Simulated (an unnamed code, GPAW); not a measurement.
# Ballistic transport through heptane-1,7-dithiol between two Au chains, from relaxation to T(E)

Aim: the conductance of heptane-1,7-dithiol between two Au chains after relaxation, and whether geometry, basis or functional moves it most.

Main program and level: GPAW 26.7.0 and the unnamed code; unnamed-code plane waves; relaxation of the junction with the lead ends held, in the first sound run; inputs show where later runs differ.

This is a report of a sequence of runs, with most program output left out.

## 1. Set-up

The cell holds 35 atoms: 12 Au, 2 S, 14 H and 7 C. Its edges and angles: a = 10.838 Å, b = 11.996 Å, c = 40.322 Å, α = 90.0°, β = 90.0°, γ = 90.0°. Regions: left lead, 6 atoms (6 Au); channel, 23 atoms (2 S, 14 H and 7 C); right lead, 6 atoms (6 Au). Vacuum lies along a and b. The structure is stacked along c, and the current runs across the ab planes.

## 2. Relaxing the atoms

Transmission follows bond lengths closely, so the atoms between the held lead ends are relaxed first, from a slightly shaken start that lets symmetry break.

Contents of input.yaml:

```yaml
crystal:
  lattice:
    - [10.8375571816, 0.0, 0.0]
    - [0.0, 11.9959724881, 0.0]
    - [0.0, 0.0, 40.3224722251]
  atoms:
    - { symbol: Au, position: [0.5, 0.5, 0.0322400867] }
    - { symbol: Au, position: [0.5, 0.5, 0.0967202601] }
    - { symbol: Au, position: [0.5, 0.5, 0.1612004334] }
    - { symbol: Au, position: [0.5, 0.5, 0.2256806068] }
    - { symbol: Au, position: [0.4968493518, 0.5019286957, 0.291016448] }
    - { symbol: Au, position: [0.5020359594, 0.5036211272, 0.3546434152] }
    - { symbol: S, position: [0.323110351, 0.4105887949, 0.3780326739] }
    - { symbol: H, position: [0.4537956065, 0.2700732736, 0.4023202155] }
[... 23 atom lines left out ...]
    - { symbol: Au, position: [0.5, 0.5, 0.7743193932] }
    - { symbol: Au, position: [0.5, 0.5, 0.8387995666] }
    - { symbol: Au, position: [0.5, 0.5, 0.9032797399] }
    - { symbol: Au, position: [0.5, 0.5, 0.9677599133] }
kpoints:
  mp_grid: { grid: [1, 1, 2] }
hamiltonian:
  xc: pbe
scf:
  occupations: { method: fermi_dirac, width: 0.1 }
relax:
  f_tol: 0.03
  max_steps: 80
  constraints: [{ sites: [0, 1, 2, 3, 31, 32, 33, 34] }]
```

The run is started by

```sh
> dft run input.yaml --threads 4 --pin off --max-ram 8192MiB --backend cpu --events-out ev --progress --plain --runs-dir out
```

Run time: 43 min. Hardware: 4 threads of Arm Neoverse N1, shared host; peak memory 5.4 GiB.

Step by step (22 of 39):

```csv
step,energy less that of the first step (eV),largest force component (eV/Å)
1,0.0000,2.9611
3,-1.2147,0.4800
5,-1.4531,0.1879
6,-1.5820,0.2031
8,-1.8307,0.2268
10,-1.9975,0.2308
12,-2.1186,0.0915
14,-2.1567,0.2322
15,-2.1724,0.1357
17,-2.1980,0.0882
19,-2.2073,0.0805
21,-2.2183,0.0998
23,-2.2292,0.1732
25,-2.2399,0.2220
26,-2.2444,0.2376
28,-2.2636,0.1648
30,-2.2729,0.0950
32,-2.2802,0.1258
34,-2.2862,0.0789
35,-2.2877,0.0658
37,-2.2897,0.0470
39,-2.2905,0.0186
```

The atoms that moved most (Å):

```csv
atom,dx,dy,dz,length
S29,-1.201,2.711,0.286,2.979
S7,1.251,2.663,-0.310,2.959
H8,1.081,2.644,-0.095,2.858
H28,-1.081,2.627,0.175,2.847
C27,-0.959,2.557,0.239,2.741
H10,1.014,2.477,-0.587,2.740
C9,0.921,2.536,-0.317,2.716
H26,-1.008,2.437,0.518,2.688
```

Final coordinates:

```cif
data_structure
_symmetry_space_group_name_H-M 'P 1'
_symmetry_Int_Tables_number 1
_cell_length_a 10.8376
_cell_length_b 11.9960
_cell_length_c 40.3225
_cell_angle_alpha 90.000
_cell_angle_beta 90.000
_cell_angle_gamma 90.000
_cell_volume 5242.21
loop_
_atom_site_label
_atom_site_type_symbol
_atom_site_fract_x
_atom_site_fract_y
_atom_site_fract_z
_atom_site_occupancy
Au1 Au 0.50000 0.50000 0.03224 1
Au2 Au 0.50000 0.50000 0.09672 1
Au3 Au 0.50000 0.50000 0.16120 1
Au4 Au 0.50000 0.50000 0.22568 1
Au5 Au 0.36639 0.42067 0.27243 1
Au6 Au 0.43375 0.53594 0.32280 1
S7 S 0.43855 0.63261 0.37033 1
H8 H 0.55355 0.49044 0.39996 1
C9 C 0.46756 0.53619 0.40472 1
H10 H 0.39169 0.47537 0.40543 1
H11 H 0.55165 0.66202 0.43558 1
C12 C 0.47440 0.60258 0.43708 1
H13 H 0.39003 0.65305 0.43964 1
H14 H 0.57264 0.47645 0.46523 1
C15 C 0.48980 0.52903 0.46793 1
H16 H 0.41086 0.47137 0.46983 1
H17 H 0.58067 0.65368 0.49787 1
C18 C 0.49986 0.59815 0.49977 1
H19 H 0.41887 0.65347 0.50166 1
H20 H 0.58917 0.47156 0.52971 1
C21 C 0.51020 0.52917 0.53163 1
H22 H 0.42743 0.47655 0.53441 1
H23 H 0.61009 0.65345 0.55977 1
C24 C 0.52583 0.60290 0.56243 1
H25 H 0.44853 0.66227 0.56396 1
H26 H 0.60883 0.47574 0.59405 1
C27 C 0.53318 0.53677 0.59484 1
H28 H 0.44716 0.49133 0.59979 1
S29 S 0.56336 0.63358 0.62905 1
Au30 Au 0.56789 0.53786 0.67673 1
Au31 Au 0.63556 0.42444 0.72745 1
Au32 Au 0.50000 0.50000 0.77432 1
Au33 Au 0.50000 0.50000 0.83880 1
Au34 Au 0.50000 0.50000 0.90328 1
Au35 Au 0.50000 0.50000 0.96776 1
```

This step gave:

| Item | Value |
| --- | --- |
| free energy | -161561.9520 eV |
| smearing term TS | 0.5011 eV |
| symmetry operations | 1 |

The relaxation lowered the energy of the cell by 2.29 eV.

## 3. Plane waves, PBE

A plane-wave run comes first: its basis does not favour the atoms, so it serves as the reference for the orbital bases.

This step: unnamed-code plane waves; Landauer transmission by layers, zero bias (unnamed code).

Contents of input.yaml:

```yaml
crystal:
  lattice:
    - [10.8375571816, 0.0, 0.0]
    - [0.0, 11.9959724881, 0.0]
    - [0.0, 0.0, 40.3224722251]
  atoms:
    - { symbol: Au, position: [0.5, 0.5, 0.0322400867] }
    - { symbol: Au, position: [0.5, 0.5, 0.0967202601] }
    - { symbol: Au, position: [0.5, 0.5, 0.1612004334] }
    - { symbol: Au, position: [0.5, 0.5, 0.2256806068] }
    - { symbol: Au, position: [0.366391411, 0.420670149, 0.272434599] }
    - { symbol: Au, position: [0.433745922, 0.5359430116, 0.3228036894] }
    - { symbol: S, position: [0.4385499184, 0.632607699, 0.3703342068] }
    - { symbol: H, position: [0.5535468502, 0.4904441768, 0.3999558] }
[... 23 atom lines left out ...]
    - { symbol: Au, position: [0.5, 0.5, 0.7743193932] }
    - { symbol: Au, position: [0.5, 0.5, 0.8387995666] }
    - { symbol: Au, position: [0.5, 0.5, 0.9032797399] }
    - { symbol: Au, position: [0.5, 0.5, 0.9677599133] }
kpoints:
  mp_grid: { grid: [1, 1, 2] }
hamiltonian:
  xc: pbe
scf:
  occupations: { method: fermi_dirac, width: 0.1 }
output:
  transmission:
    leads: [[0, 1]]
    e_range: [-2, 2]
    de: 0.025
    kmesh: [1, 1]
    reduced_basis: true
  write_potential: true
  write_density: true
  volumetric_format: npy
```

It took 7.3 h on 4 threads; peak memory 5.7 GiB; 25 h of CPU time.

Numbers from this step:

```
free energy                                             : -161561.9526 eV
lead level                                              : 0 eV from the Fermi level
transmission at the Fermi level (one spin)              : 3.41e-4
open channels of the lead at the Fermi level (one spin) : 1
step of the potential along the lead                    : 33.9 meV
offset of the lead                                      : 0 Å
filling of the lead less its bulk value, in size        : 97.2 meV
conductance                                             : 3.36e-4 G₀
```

One spin. Table of transmission, zone mean by energy, zero at the Fermi level:

```csv
energy (eV),"transmission, zone mean"
-2.000,0.884
-1.900,0.00131
-1.800,5.2e-4
-1.700,0.0175
-1.625,0.419
-1.600,0.317
-1.500,0.00440
-1.400,0.0249
-1.325,0.155
-1.300,0.103
-1.200,0.0325
-1.125,0.165
-1.100,0.0335
-1.000,0.00668
-0.900,0.00186
-0.800,8.6e-4
-0.700,4.9e-4
-0.600,3.3e-4
-0.500,2.4e-4
-0.400,1.9e-4
-0.300,1.4e-4
-0.200,4.6e-5
-0.100,3.8e-4
0.000,3.4e-4
0.100,2.5e-4
0.200,1.8e-4
0.300,1.3e-4
0.400,8.8e-5
0.500,6.2e-5
0.600,4.5e-5
0.700,3.3e-5
0.800,2.4e-5
0.900,1.8e-5
1.000,1.4e-5
1.100,1.1e-5
1.200,8.9e-6
1.300,7.2e-6
1.400,6.0e-6
1.500,5.0e-6
1.600,4.2e-6
1.700,3.7e-6
1.800,3.2e-6
1.900,2.8e-6
2.000,2.6e-6
```

One spin. The open channels, zone mean by energy, zero at the Fermi level:

energy (eV), open channels, zone mean and a bar from the least value:
```
   -2.000       3.00 ############
   -1.900       3.00 ############
   -1.800       3.00 ############
   -1.700       3.00 ############
   -1.600       3.00 ############
   -1.500       3.00 ############
   -1.400       5.00 ########################
   -1.300       5.00 ########################
   -1.200       5.00 ########################
   -1.100       6.00 ##############################
   -1.000       6.00 ##############################
   -0.900       4.00 ##################
   -0.800       4.00 ##################
   -0.700       4.00 ##################
   -0.600       4.00 ##################
   -0.500       4.00 ##################
   -0.400       4.00 ##################
   -0.300       4.00 ##################
   -0.200       3.00 ############
   -0.100       1.00 
    0.000       1.00 
    0.100       1.00 
    0.200       1.00 
    0.300       1.00 
    0.400       1.00 
    0.500       1.00 
    0.600       1.00 
    0.700       1.00 
    0.800       1.00 
    0.900       1.00 
    1.000       1.00 
    1.100       1.00 
    1.200       1.00 
    1.300       1.00 
    1.400       1.00 
    1.500       1.00 
    1.600       1.00 
    1.700       1.00 
    1.800       1.00 
    1.900       1.00 
    2.000       1.00
```

Crystal 0, spin -, k parallel (0, 0); distinct values, listed up to 1.5 1/Å. Im kz of the slowest decaying states against energy, zero at the Fermi level:

```csv
energy (eV),decay 1 (Å⁻¹),decay 2 (Å⁻¹),decay 3 (Å⁻¹),decay 4 (Å⁻¹)
-2.000,0.623,0.710,0.710,1.42
-1.800,0.553,0.584,0.584,1.40
-1.600,0.392,0.469,1.38,1.39
-1.400,0.364,1.37,1.37,1.40
-1.200,0.206,1.35,1.36,1.38
-1.000,1.33,1.34,1.36,1.44
-0.800,0.341,0.341,1.31,1.32
-0.600,0.526,1.29,1.30,1.32
-0.400,0.640,1.27,1.28,1.30
-0.200,0.100,0.723,1.25,1.26
0.000,0.120,0.121,0.250,0.788
0.200,0.196,0.196,0.339,0.841
0.400,0.243,0.244,0.407,0.886
0.600,0.278,0.278,0.463,0.924
0.800,0.305,0.305,0.509,0.957
1.000,0.326,0.326,0.548,0.986
1.200,0.341,0.342,0.582,1.01
1.400,0.353,0.353,0.612,1.03
1.600,0.361,0.361,0.638,1.06
1.800,0.366,0.366,0.661,1.04
2.000,0.367,0.368,0.682,1.02
```

Crystal 0, spin -, k parallel (0, 0). Re kz of states that move upwards against energy, zero at the Fermi level:

```csv
energy (eV),channel 1 (Å⁻¹),channel 2 (Å⁻¹),channel 3 (Å⁻¹),channel 4 (Å⁻¹),channel 5 (Å⁻¹),channel 6 (Å⁻¹)
-2.000,-0.694,-0.694,0.643,-,-,-
-1.800,-0.630,-0.630,0.671,-,-,-
-1.600,-0.569,-0.569,0.700,-,-,-
-1.400,-0.512,-0.511,0.264,0.264,0.731,-
-1.200,-0.455,-0.454,0.599,0.599,0.766,-
-1.000,-0.398,-0.398,0.221,0.805,0.912,0.912
-0.800,-0.340,-0.339,0.374,0.853,-,-
-0.600,-0.278,-0.277,0.479,0.916,-,-
-0.400,-0.207,-0.207,0.559,1.01,-,-
-0.200,-0.112,-0.111,0.622,-,-,-
0.000,0.673,-,-,-,-,-
0.200,0.714,-,-,-,-,-
0.400,0.748,-,-,-,-,-
0.600,0.778,-,-,-,-,-
0.800,0.804,-,-,-,-,-
1.000,0.829,-,-,-,-,-
1.200,0.851,-,-,-,-,-
1.400,0.872,-,-,-,-,-
1.600,0.893,-,-,-,-,-
1.800,0.912,-,-,-,-,-
2.000,0.931,-,-,-,-,-
```

The electrostatic potential energy of an electron (with the applied field's), less the Fermi level, planar mean oscillates, so the rows of the table below give means over windows of 1 Å about each position, cut where the curve ends. Its first 14 maxima inside the range that stand out by 2 % of the span (Å: eV): 2.5: 6.07, 5.2: 6.00, 7.8: 5.83, 10.0: 5.22, 11.9: 5.23, 14.0: 5.23, 15.7: 4.86, 17.0: 4.85, 18.2: 4.73, 19.6: 4.74, 20.8: 4.74, 22.1: 4.72, 23.3: 4.86, 24.6: 4.86. Its first 14 minima: 1.3: 5.08, 3.9: 5.03, 6.6: 4.94, 9.1: 4.65, 11.1: 4.51, 13.0: 4.45, 15.1: 4.67, 16.3: 4.24, 17.6: 4.14, 18.8: 4.10, 20.2: 4.08, 21.5: 4.11, 22.7: 4.14, 24.0: 4.25.

Electrostatic potential energy of an electron (with the applied field's), less the Fermi level, planar mean against z; means over each step:

```csv
z (Å),"electrostatic potential energy of an electron (with the applied field's), less the Fermi level, planar mean (eV)"
0,5.99
1,5.29
2,5.63
3,5.79
4,5.15
5,5.86
6,5.33
7,5.27
8,5.66
9,4.78
10,5.02
11,4.61
12,5.05
13,4.55
14,5.05
15,4.73
16,4.55
17,4.63
18,4.45
19,4.37
20,4.37
21,4.48
22,4.48
23,4.51
24,4.49
25,4.74
26,5.01
27,4.64
28,4.95
29,4.72
30,4.94
31,4.78
32,5.39
33,5.54
34,5.09
35,5.88
36,5.32
37,5.49
38,5.89
39,5.19
40,5.77
```

The valence density, planar mean oscillates, so the rows of the table below give means over windows of 2 Å about each position, cut where the curve ends. Its first 14 maxima inside the range that stand out by 2 % of the span (Å: e/Å³): 1.3: 0.131, 3.9: 0.132, 6.6: 0.130, 9.1: 0.132, 11.1: 0.132, 13.0: 0.132, 16.3: 0.0434, 17.6: 0.0435, 18.8: 0.0434, 20.2: 0.0435, 21.5: 0.0433, 22.7: 0.0433, 24.0: 0.0434, 27.3: 0.132. Its first 14 minima: 2.5: 0.00962, 5.2: 0.00945, 7.8: 0.00968, 10.0: 0.0273, 11.9: 0.0219, 14.0: 0.0220, 17.0: 0.0272, 18.2: 0.0312, 19.6: 0.0291, 20.8: 0.0289, 22.1: 0.0314, 23.3: 0.0270, 26.3: 0.0220, 28.4: 0.0216.

Valence density, planar mean against z; means over each step:

z (Å), valence density, planar mean (e/Å³) and a bar from the least value:
```
        0      0.037 ##
        2      0.057 ###############
        4      0.070 #######################
        6      0.064 ####################
        8      0.040 ####
       10      0.080 ##############################
       12      0.071 ########################
       14      0.051 ###########
       16      0.034 
       18      0.037 ##
       20      0.035 #
       22      0.038 ###
       24      0.034 
       26      0.037 ##
       28      0.071 ########################
       30      0.079 #############################
       32      0.054 #############
       34      0.069 #######################
       36      0.066 #####################
       38      0.043 ######
       40      0.064 ###################
```

The largest of the program's own error estimates on the conductance is 17 %. T at the Fermi level is 3.4e-4; the potential still steps by 33.9 meV from one lead period to the next, more than the program accepts for a lead, so the cell is too short for a firm reference, and the program's own error estimates apply.

(Continued in part 2 of 3.)

[Logs are printed without paths, hosts, clocks, repeated set-up lines and the standing remarks that a program may print on its own settings, such as how far it seeks lower states.]

[Hosts, paths, dates, database ids (printed as entryN), source tags and the programs' standing remarks are cut or masked in the printed files.]
